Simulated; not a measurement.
# H-capped AlAs nanowire along [111] (68 atoms): cheaper and dearer calculations compared, part 2 of 2

Aim: see how far forces, energy and gap of H-capped AlAs nanowire along [111] (68 atoms) move when the settings change, and what each change costs. A setting counts as converged where the r.m.s. difference of forces stays under 1 % of the r.m.s. force.

Kohn-Sham DFT, PBE, PAW (set soft_2), plane waves.

The cell: 19 Al, 19 As and 30 H. Caps of real hydrogen don't mimic the fractional bonds of a polar compound.

So far. Step 4 (Dispersion D3(BJ)+ATM): Forces differ from the reference by 33 meV/Å r.m.s., 9.1 % of their size. Step 5 (Accuracy high): Forces differ from the reference by 0.002 meV/Å r.m.s., 7.0e-4 % of their size.

### Step 6. Cutoff 350 eV

A lower cutoff means fewer plane waves; the question is what that does to the forces. It goes from 420 to 350 eV.

Contents of input.yaml:

```yaml
crystal:
  lattice:
    - [19.58599, 0.0, 0.0]
    - [0.0, 21.16708, 0.0]
    - [0.0, 0.0, 9.80514]
  atoms:
    [... the 68 atom lines of step 2 ...]
kpoints:
  mp_grid: { grid: [1, 1, 2] }
hamiltonian:
  xc: pbe
scf:
  occupations: { method: fermi_dirac, width: 0.025 }
output:
  forces: true
  populations: true
  dos:
    method: { smearing: { sigma: 0.08 } }
    de: 0.1
    projected:
      site_lists:
        Al: [Al]
        As: [As]
        H: [H]
        wire: [0, 1, 2, 3, 4, 5, 6, 7, 8, 9, 10, 11, 12, 13, 14, 15, 16, 17, 18, 19, 20, 21, 22, 23, 24, 25, 26, 27, 28, 29, 30, 31, 32, 33, 34, 35, 36, 37]
        hydrogen: [38, 39, 40, 41, 42, 43, 44, 45, 46, 47, 48, 49, 50, 51, 52, 53, 54, 55, 56, 57, 58, 59, 60, 61, 62, 63, 64, 65, 66, 67]
  eigenvalues: true
basis:
  ecutwfc: "350 eV"
```

Run with:

```bash
$ dft run input.yaml --threads 4 --pin off --max-ram 8192MiB --backend cpu --events-out ev --progress --plain --runs-dir out
```

Numbers of over 12 decimals in the logs are rounded to 6 here.

Log:

```text
Warning: basis.ecutwfc = 350 eV is below the records' recommended 420 eV, and the density's cutoff is lower with it unless basis.ecutrho_ratio is high enough to keep the records' density cutoff: compare with a run at a higher cutoff
[...]
Crystal: 68 atoms, lattice volume = 4064.997 Å³
Basis set: ecut = 350 eV, 60403 PW (Γ), exchange–correlation on 240×270×120 points (8 copies of the dense FFT grid, shifted against one another)
Bands: 254, of which v1, the nominal top of the filled ones, is band 186 counted from 1 (185 counted from 0)
Symmetry: 1 space group operations
[...]
k-points: 2
[...]
SCF iter   1: F=—  HF=-102960.186956 eV  |F-HF|=—  |Δ(HF+E_count)|=         —  Δρ=1.73e-3  dr2=4.32e-1  ethr=1.77e-3  ⟨swp⟩=7.0  Hψ=2278  notcnv=0  defer=18
[...]
SCF iter   8: F=—  HF=-102960.129216 eV  |F-HF|=—  |Δ(HF+E_count)|=   3.26e-6  Δρ=1.77e-6  dr2=1.92e-7  ethr=3.34e-10  ⟨swp⟩=2.0  Hψ=735  notcnv=0  defer=125
SCF iter   9: F=-102960.129216 eV  HF=-102960.129216 eV  |F-HF|=1.41e-8  |Δ(HF+E_count)|=   3.00e-7  Δρ=5.20e-7  dr2=3.94e-8  ethr=2.69e-11  ⟨swp⟩=19.5  Hψ=3017  notcnv=0
SCF 1 converged in 9 iterations: F = -102960.129216 eV  dr2 = 3.94e-8
[...]
SCF converged after 9 iterations
the last check of whether an eigenvalue changes by more than its tolerance under the output density was not made (no_room)
Free energy (F): -102960.129216 eV
[...]
Internal energy: -102960.129216 eV  (E = F + TS)
E sigma→0 (E₀):  -102960.129216 eV
Fermi energy:    -1.852956 eV
[...]
Σ components = -102960.129216   (vs F -102960.129216, Δ=0.00e0)
--- Forces (eV/Å), atoms counted from 1 ---
  atom   1  Al    -0.54824203    -0.03130950    -0.05402620
  atom   2  As     0.55001979     0.75533469    -0.13251647
  atom   3  Al    -0.26835346    -0.29207810     0.45172803
  atom   4  As     0.27002375    -0.05202010     0.06578275
[...]
atom  68  H      0.20350429    -0.37460848     0.02879241
  max |Σ_I F_I| component: 1.16e-4 eV/Å
--- Band table (eV) ---
[...]
--- Löwdin populations: 68 sites ---
  site symbol       q [e]
     0     Al      2.5702
     1     As     15.1699
     2     Al      2.6014
[...]
67      H      0.9118
  spilling = 0.005488 (of n_electrons = 372.000000)
```

It took 75 s on 4 threads of Intel Xeon Platinum 8259CL at 2.50GHz (Skylake/Cascade Lake), shared host; peak memory 7 GiB.

The program notes that the cutoff lies under the one recommended for these potentials.

Forces differ from the reference by 4.9 meV/Å r.m.s., 1.4 % of their size, over a tolerance of 1 %; the energy by +6.4 meV/atom.

### Step 7. Γ point alone

Γ alone is the cheapest sampling; it is sound only if the cell is large enough.

Changes to input.yaml since step 6:

```diff
@@ -8,3 +8,3 @@
 kpoints:
-  mp_grid: { grid: [1, 1, 2] }
+  mp_grid: { grid: [1, 1, 1] }
 hamiltonian:
@@ -17,3 +17,3 @@
   dos:
-    method: { smearing: { sigma: 0.08 } }
+    method: { smearing: { sigma: 0.1 } }
     de: 0.1
@@ -27,3 +27 @@
   eigenvalues: true
-basis:
-  ecutwfc: "350 eV"
```

Log:

```text
[...]
Crystal: 68 atoms, lattice volume = 4064.997 Å³
Basis set: ecut = 420 eV, 79535 PW (Γ), exchange–correlation on 270×288×144 points (8 copies of the dense FFT grid, shifted against one another)
Bands: 254, of which v1, the nominal top of the filled ones, is band 186 counted from 1 (185 counted from 0)
Symmetry: 1 space group operations
[...]
k-points: 1
[...]
SCF iter   1: F=—  HF=-102960.508701 eV  |F-HF|=—  |Δ(HF+E_count)|=         —  Δρ=1.78e-3  dr2=4.58e-1  ethr=1.77e-3  ⟨swp⟩=7.0  Hψ=1144  notcnv=0  defer=11
[...]
SCF iter   9: F=-102960.438841 eV  HF=-102960.438841 eV  |F-HF|=1.07e-8  |Δ(HF+E_count)|=   4.21e-7  Δρ=4.70e-7  dr2=3.47e-8  ethr=2.69e-11  ⟨swp⟩=21.0  Hψ=1615  notcnv=0
SCF 1 converged in 9 iterations: F = -102960.438841 eV  dr2 = 3.47e-8
[...]
SCF converged after 9 iterations
Free energy (F): -102960.438841 eV
[...]
Internal energy: -102960.438841 eV  (E = F + TS)
E sigma→0 (E₀):  -102960.438841 eV
Fermi energy:    -1.857731 eV
[...]
--- Forces (eV/Å), atoms counted from 1 ---
  atom   1  Al    -0.55267405    -0.03409416    -0.06915770
  atom   2  As     0.54311601     0.69263348    -0.11864113
  atom   3  Al    -0.25401371    -0.28422671     0.45989588
  atom   4  As     0.24958684    -0.06439138     0.05630133
  atom   5  Al    -0.84141098    -0.49980456    -0.61759389
  atom   6  As     0.17051494     0.13605290     0.88447683
  atom   7  Al    -0.87571681     0.43860831    -1.13243863
  atom   8  As     0.40929650     0.40811930     0.69470428
  atom   9  Al    -0.71082650    -0.32870160    -0.48899946
  atom  10  As     0.17235172    -0.10638843     0.15442801
  atom  11  Al    -0.29910453    -0.07008599     0.26087170
  atom  12  As     0.04763800     0.41423179     0.08734170
  atom  13  Al     0.29196054    -0.29996788    -0.06542757
  atom  14  As     0.17632342     0.30007990     0.63894063
[...]
atom  67  H     -0.46258525     0.50135868    -0.00017862
  atom  68  H      0.19916932    -0.38585127     0.02460897
  max |Σ_I F_I| component: 7.18e-5 eV/Å
--- Band table (eV) ---
[...]
--- Löwdin populations: 68 sites ---
  site symbol       q [e]
     0     Al      2.5699
     1     As     15.1674
     2     Al      2.6020
[...]
67      H      0.9126
  spilling = 0.005488 (of n_electrons = 372.000000)
```

Elapsed: 50 s, on 4 threads; peak memory 3.5 GiB.

Forces differ from the reference by 14 meV/Å r.m.s., 3.9 % of their size, over a tolerance of 1 %; the energy by +1.8 meV/atom. The setting is coarser than the default on purpose.

### Step 8. What each setting buys

Each row is set against the plane-wave reference (Kohn-Sham DFT, PBE, PAW (set soft_2), plane waves; r.m.s. force component 0.366 eV/Å). Energies are set beside the reference only for runs with its functional, potentials and electron count. Times are for 4 threads of Intel Xeon Platinum 8259CL at 2.50GHz (Skylake/Cascade Lake), shared host. The reference's time includes grids, which some other runs skip.

| run | Δ force, r.m.s. (meV/Å) | share of r.m.s. force (%) | Δ energy (meV/atom) | Δ gap (eV) | cycles | time | host memory (GiB) |
| --- | --- | --- | --- | --- | --- | --- | --- |
| reference | - | - | - | - | 9 | 2 min | 6.0 |
| functional LDA | 93.7 | 25.6 | - | -0.123 | 9 | 1.8 min | 5.7 |
| dispersion D3(BJ)+ATM | 33.4 | 9.14 | - | 0 | 9 | 2.1 min | 6.0 |
| accuracy high | 0.002 | 7.0e-4 | 0 | 0 | 9 | 2 min | 6.3 |
| cutoff 350 eV | 4.94 | 1.35 | 6.38 | -8.0e-4 | 9 | 75 s | 7.0 |
| Γ point alone | 14.1 | 3.86 | 1.82 | -3.0e-4 | 9 | 50 s | 3.5 |

### Step 9. What the reference run shows

With the settings judged, the reference run is read for its physics.

Length of the force by element:

```csv
element,coordination,atoms,mean length of the force (eV/Å),spread,least,most
Al,all,19,0.681,0.330,0.140,1.49
As,all,19,0.563,0.249,0.204,0.995
H,all,30,0.496,0.246,0.0858,0.995
```

Löwdin charges by element (they lack the spilled electrons, 0.030 e an atom on average):

```
element  coordination  atoms  mean charge (e)  spread   least    most
     Al           all     19            0.412   0.021   0.378   0.462
     As           all     19           -0.211   0.152  -0.382  0.0701
      H           all     30          -0.0594   0.136  -0.214  0.0878
```

Charge against the make-up of the first shell:

```
Al neighbours of As  atoms  mean charge (e)
                  2      3            0.068
                  3      9           -0.176
                  4      7           -0.376
```

By region:

```csv
region,atoms,mean length of the force (eV/Å)
wire,38,0.622
hydrogen,30,0.496
```

States in the cell by windows of 1 eV, zero at the Fermi level; the larger projections on atomic orbitals stand beside the total:

| from (eV) | to (eV) | total | wire | As p | Al p | H s | hydrogen | Al s |
| --- | --- | --- | --- | --- | --- | --- | --- | --- |
| -10 | -7 | 0.0 | 0.0 | 0.0 | 0.0 | 0.0 | 0.0 | 0.0 |
| -7 | -6 | 24.9 | 19.6 | 12.1 | 1.0 | 5.0 | 5.0 | 6.3 |
| -6 | -5 | 19.6 | 15.0 | 8.5 | 1.2 | 4.4 | 4.4 | 4.6 |
| -5 | -4 | 16.8 | 12.3 | 8.0 | 2.4 | 4.3 | 4.3 | 1.2 |
| -4 | -3 | 29.0 | 24.4 | 14.7 | 7.9 | 4.3 | 4.3 | 1.1 |
| -3 | -2 | 36.8 | 29.8 | 19.0 | 10.2 | 6.6 | 6.6 | 0.4 |
| -2 | -1 | 16.9 | 12.8 | 8.9 | 3.7 | 3.9 | 3.9 | 0.1 |
| -1 | 1 | 0.0 | 0.0 | 0.0 | 0.0 | 0.0 | 0.0 | 0.0 |
| 1 | 2 | 13.3 | 9.3 | 1.5 | 4.6 | 2.4 | 2.4 | 1.3 |
| 2 | 3 | 31.2 | 22.6 | 5.0 | 10.3 | 4.2 | 4.2 | 3.9 |
| 3 | 4 | 44.8 | 29.0 | 9.1 | 13.8 | 5.8 | 5.8 | 4.5 |

The curve was stored every 0.100 eV, coarse against its broadening of 0.08 eV, so these counts are rough.

Between -26 and -10 eV lie 38 more states.

The stored curve holds about 182 of the 372 electrons; the rest, give or take the few that broadening carries across the Fermi level, lie in deeper levels below its range.

The levels nearest the highest filled one (over half full), pooled over k-points and spins:

```csv
level less the highest filled one (eV),occupation
-0.229,2
-0.197,2
-0.147,2
-0.136,2
-0.0951,2
0,2
2.82,0
2.88,0
2.89,0
2.91,0
2.97,0
2.98,0
```

Valence density in the cb plane at fractional x = 0.498, with atoms of Al and As and H within 0.2 Å of it. It is the smooth field of the valence electrons, not physical close to the nuclei.

Ten steps, logarithmic in the rise over the least value, from '0' (0 e/Å³) to '9' (17 e/Å³), each cell a mean:
```
0000000000000000000000000000
0000000000000000000000000000
0000000000000000000000000000
0000000000000000000000000000
1000000000000000000000000123
2100000000000000111001112444
3100000000000000110012237996
2100000000000011221111123553
0000001111111236763210000000
0000001110012248984210000000
1000112222111112221100000011
0112358973210000000000000110
1112247863100000000000001111
2100011111000000111111123553
3100000000000000110012237996
1100000000000011222111123443
0000001111111236874210000000
0000001111112247984210000000
0000002343110011111000000000
0000001121000000000000000000
0000000000000000000000000000
0000000000000000000000000000
0000000000000000000000000000
0000000000000000000000000000
```
Columns run along c (9.8 Å), rows up along b (21.2 Å). Atoms in or near the plane, at fractional coordinates: Al at (0.33, 0.28), As at (0.58, 0.28), Al at (0.67, 0.39), As at (0.92, 0.39), Al at (0.00, 0.50), As at (0.25, 0.50), Al at (0.33, 0.61), As at (0.58, 0.61), Al at (0.66, 0.72), As at (0.92, 0.72), H at (0.28, 0.21), H at (0.97, 0.79).

Electrostatic potential energy in the cb plane at fractional x = 0.498, with atoms of Al and As and H within 0.2 Å of it. With pseudopotentials it is smooth inside the atoms' cores, unlike the true potential.

Ten even steps from '_' (-19 eV) to '@' (3 eV), each cell a mean:
```
@@@@@@@@@@@@@@@@@@@@@@@@@@@@@@@@@@@@@@@@@@@@@@@@@@@@@@@@
@@@@@@@@@@@@@@@@@@@@@@@@@@@@@@@@@@@@@@@@@@@@@@@@@@@@@@@@
@@@@@@@@@@@@@@@@@@@@@@@@@@@@@@@@@@@@@@@@@@@@@@@@@@@@@@@@
@@@@@@@@@@@@@@@@@@@@@@@@@@@@@@@@@@@@@@@@@@@@@@@@@@@@@@@@
**%%@@@@@@@@@@@@@@@@@@@@@@@@@@@@@@@@@@@@@@@@@@@@@@%%++--
==%%@@@@@@@@@@@@@@@@@@@@@@@@@@%%##++==--++##%%##==--..__
..##%%@@@@@@@@@@@@@@@@@@@@@@%%**::__==--__--++..==@@%%--
**%%@@@@@@@@%%%%%%##%%%%%%%%%%##++::::::--**##++::------
%%@@@@@@%%%%**--......--****----==--::**%%%%@@@@%%%%%%%%
@@%%@@%%%%##++____--..__==++__**%%**__++%%@@@@@@@@@@@@@@
++**##%%%%**++------==**##%%##++==++##%%%%@@@@@@%%%%##++
::__::++==..++##==..**%%@@@@@@@@@@@@@@@@@@@@@@%%##==__..
....--**++..--==::::##%%@@@@@@@@@@%%%%%%%%%%%%%%##++....
++##%%%%%%%%######%%%%%%@@@@%%%%**--::::--**##**------::
::##%%@@@@@@%%%%%%%%%%%%%%%%%%**..__----__::++__==@@@@--
##%%%%@@%%%%%%####**####%%%%##**++--::::==**##**==----==
@@@@@@@@%%%%**::__......++**::--==--..++##%%@@@@@@@@@@@@
@@@@@@@@@@%%**....--....==++__==**++__==##@@@@@@@@@@@@@@
@@@@@@@@@@@@##::__==####%%%%##**++++##%%@@@@@@@@@@@@@@@@
@@@@@@@@@@@@@@##**@@@@@@@@@@@@@@@@@@@@@@@@@@@@@@@@@@@@@@
@@@@@@@@@@@@@@@@@@@@@@@@@@@@@@@@@@@@@@@@@@@@@@@@@@@@@@@@
@@@@@@@@@@@@@@@@@@@@@@@@@@@@@@@@@@@@@@@@@@@@@@@@@@@@@@@@
@@@@@@@@@@@@@@@@@@@@@@@@@@@@@@@@@@@@@@@@@@@@@@@@@@@@@@@@
@@@@@@@@@@@@@@@@@@@@@@@@@@@@@@@@@@@@@@@@@@@@@@@@@@@@@@@@
```
Columns run along c (9.8 Å; values clipped at the 3rd and 97th percentile), rows up along b (21.2 Å). Atoms in or near the plane, at fractional coordinates: Al at (0.33, 0.28), As at (0.58, 0.28), Al at (0.67, 0.39), As at (0.92, 0.39), Al at (0.00, 0.50), As at (0.25, 0.50), Al at (0.33, 0.61), As at (0.58, 0.61), Al at (0.66, 0.72), As at (0.92, 0.72), H at (0.28, 0.21), H at (0.97, 0.79).

Mean Löwdin charges: Al +0.41, As -0.21, H -0.06 e (they miss 0.55 % of the electrons, so they add up to more than the cell's charge). Charges this small depend on the projection, at times even in sign. The charge on As changes by -0.218 e for each Al neighbour that takes the place of another kind, on average. The largest share in the top eV of filled states is As p (53 % of the projected weight), and in the lowest eV of empty states Al p (40 % of the projected weight).

### Step 10. Local order

These statistics describe the geometry on which the runs were made.

Normalised to the volume that the atoms fill. g(r), total and by pair (bins of 0.2 Å):

| r (Å) | total | H-H | H-Al | H-As | Al-Al | Al-As | As-As |
| --- | --- | --- | --- | --- | --- | --- | --- |
| 1.40 | 0.42 | 0.00 | 0.00 | 1.69 | 0.00 | 0.00 | 0.00 |
| 1.60 | 3.35 | 0.00 | 7.42 | 6.15 | 0.00 | 0.00 | 0.00 |
| 1.80 | 0.00 | 0.00 | 0.00 | 0.00 | 0.00 | 0.00 | 0.00 |
| 2.00 | 0.00 | 0.00 | 0.00 | 0.00 | 0.00 | 0.00 | 0.00 |
| 2.20 | 0.00 | 0.00 | 0.00 | 0.00 | 0.00 | 0.00 | 0.00 |
| 2.40 | 3.07 | 0.76 | 0.00 | 0.00 | 0.00 | 18.69 | 0.00 |
| 2.60 | 0.28 | 0.69 | 0.00 | 0.00 | 0.00 | 0.91 | 0.00 |
| 2.80 | 0.00 | 0.00 | 0.00 | 0.00 | 0.00 | 0.00 | 0.00 |
| 3.00 | 0.00 | 0.00 | 0.00 | 0.00 | 0.00 | 0.00 | 0.00 |
| 3.20 | 1.27 | 2.78 | 2.17 | 0.80 | 0.00 | 0.00 | 0.00 |
| 3.40 | 1.41 | 0.00 | 2.21 | 3.50 | 0.00 | 0.00 | 0.00 |
| 3.60 | 0.00 | 0.00 | 0.00 | 0.00 | 0.00 | 0.00 | 0.00 |
| 3.80 | 0.63 | 3.25 | 0.00 | 0.00 | 0.00 | 0.00 | 0.00 |
| 4.00 | 3.51 | 2.91 | 0.44 | 0.52 | 17.35 | 0.00 | 17.35 |
| 4.20 | 1.35 | 0.00 | 2.41 | 3.06 | 0.00 | 0.00 | 0.00 |
| 4.40 | 0.75 | 0.62 | 1.63 | 0.92 | 0.00 | 0.00 | 0.00 |
| 4.60 | 1.15 | 0.30 | 0.00 | 0.00 | 0.00 | 7.00 | 0.00 |
| 4.80 | 0.70 | 0.00 | 0.10 | 0.00 | 0.00 | 4.33 | 0.00 |
| 5.00 | 0.12 | 0.00 | 0.20 | 0.30 | 0.00 | 0.00 | 0.00 |
| 5.20 | 0.67 | 0.00 | 1.23 | 1.48 | 0.00 | 0.00 | 0.00 |
| 5.40 | 0.81 | 0.26 | 1.65 | 1.42 | 0.00 | 0.00 | 0.00 |
| 5.60 | 0.71 | 1.13 | 0.00 | 0.00 | 3.14 | 0.00 | 3.15 |
| 5.80 | 0.09 | 0.38 | 0.00 | 0.00 | 0.12 | 0.00 | 0.12 |
| 6.00 | 0.35 | 0.00 | 1.09 | 0.33 | 0.00 | 0.00 | 0.00 |
| 6.20 | 1.12 | 0.00 | 0.20 | 0.94 | 0.00 | 5.33 | 0.00 |
| 6.40 | 0.36 | 0.94 | 0.36 | 0.36 | 0.00 | 0.00 | 0.00 |
| 6.60 | 1.00 | 0.40 | 1.69 | 2.04 | 0.00 | 0.00 | 0.00 |
| 6.80 | 0.35 | 0.67 | 0.41 | 0.05 | 0.98 | 0.00 | 0.33 |

Bonds by pair of elements; cutoffs follow the first minimum of g(r), held within bounds set by covalent radii, and pairs that aren't listed don't count as bonded:

| pair A-B | cutoff (Å) | bonds | mean length (Å) | spread (Å) | shortest (Å) | B about A | A about B |
| --- | --- | --- | --- | --- | --- | --- | --- |
| H-Al | 2.02 | 15 | 1.57 | 0.029 | 1.53 | 0.5 | 0.789 |
| H-As | 1.88 | 15 | 1.53 | 0.024 | 1.49 | 0.5 | 0.789 |
| Al-As | 2.93 | 61 | 2.45 | 0.023 | 2.40 | 3.21 | 3.21 |

How many atoms have how many bonded neighbours:

| element | mean | 1 | 4 |
| --- | --- | --- | --- |
| Al | 4 | 0 | 19 |
| As | 4 | 0 | 19 |
| H | 1 | 30 | 0 |

First main peaks of g(r), for some of the pairs, lie near 1.57 Å (H-Al), 1.53 Å (H-As), 4.00 Å (Al-Al), 2.45 Å (Al-As) and 4.00 Å (As-As). With the cutoffs above, all Al atoms have 4, all As atoms have 4 and all H atoms have 1 bonded neighbour.

The surroundings of As4, picked at random, nearest first, numbered as they follow in the input and with coordinates relative to it.

```csv
atom,x,y,z,distance (Å),bonds,Löwdin charge (e),Fx,Fy,Fz (eV/Å)
As4,0.00,0.00,0.00,0.00,4,-0.38,0.27,-0.05,0.07
Al5,-1.97,-1.17,0.82,2.43,4,0.38,-0.83,-0.49,-0.59
Al13,0.04,2.30,0.86,2.45,4,0.41,0.29,-0.30,-0.06
Al3,-0.01,-0.04,-2.46,2.46,4,0.40,-0.27,-0.29,0.45
Al21,2.01,-1.17,0.84,2.47,4,0.41,-0.17,0.35,0.07
H42,-3.28,-0.47,0.28,3.33,1,-0.21,-0.24,0.50,-0.07
H41,-2.02,-2.66,0.29,3.35,1,-0.21,0.34,-0.40,-0.06
As12,-1.97,3.41,0.00,3.94,4,0.07,0.08,0.40,0.06
As26,2.00,1.11,-3.25,3.98,4,-0.36,0.03,-0.01,-0.51
As14,0.02,2.27,3.27,3.98,4,-0.38,0.19,0.29,0.64
```

The column of bonds counts only the pairs H-Al within 2.02 Å, H-As within 1.88 Å, Al-As within 2.93 Å; other neighbours, such as metal atoms beside each other in a compound, aren't counted, and periodic images can show an atom twice.

### Step 11. Outcome

| Property | Result |
| --- | --- |
| free energy per atom | -1514.1259 eV/atom |
| r.m.s. force component | 0.3656 eV/Å |
| gap (highest filled to lowest empty level) | 2.818 eV |
| wall time of the 6 DFT runs | 9.9 min |

**Reading.** Tightening the reference moves its forces by 7.0e-4 % with the preset high at the same cutoff, within the tolerance. No finished run tests a higher cutoff or a denser k-mesh on its own, so convergence there is open. Of the other numerical variants, cutoff 350 eV (1.4 %) and Γ point alone (3.9 %) lie over 1 %. Among the changes of functional, dispersion, potentials or spin set against this reference, functional LDA moves the forces most, by 94 meV/Å r.m.s. (26 %).

Between filled and empty levels lie 2.82 eV on the run's k-points; the mesh holds the band edges only if they fold onto it, so the gap at this level can be narrower or closed, and states at the surface or the caps may set it. With the cutoffs above, all Al atoms have 4, all As atoms have 4 and all H atoms have 1 bonded neighbour.

What to keep in mind: The geometry was built by rule and isn't relaxed at this level: its force components are 0.37 eV/Å r.m.s.

[Logs are printed without paths, hosts, clocks, repeated set-up lines and the standing remarks that a program may print on its own settings, such as how far it seeks lower states.]

[Hosts, paths, dates, database ids (printed as entryN), source tags and the programs' standing remarks are cut or masked in the printed files.]
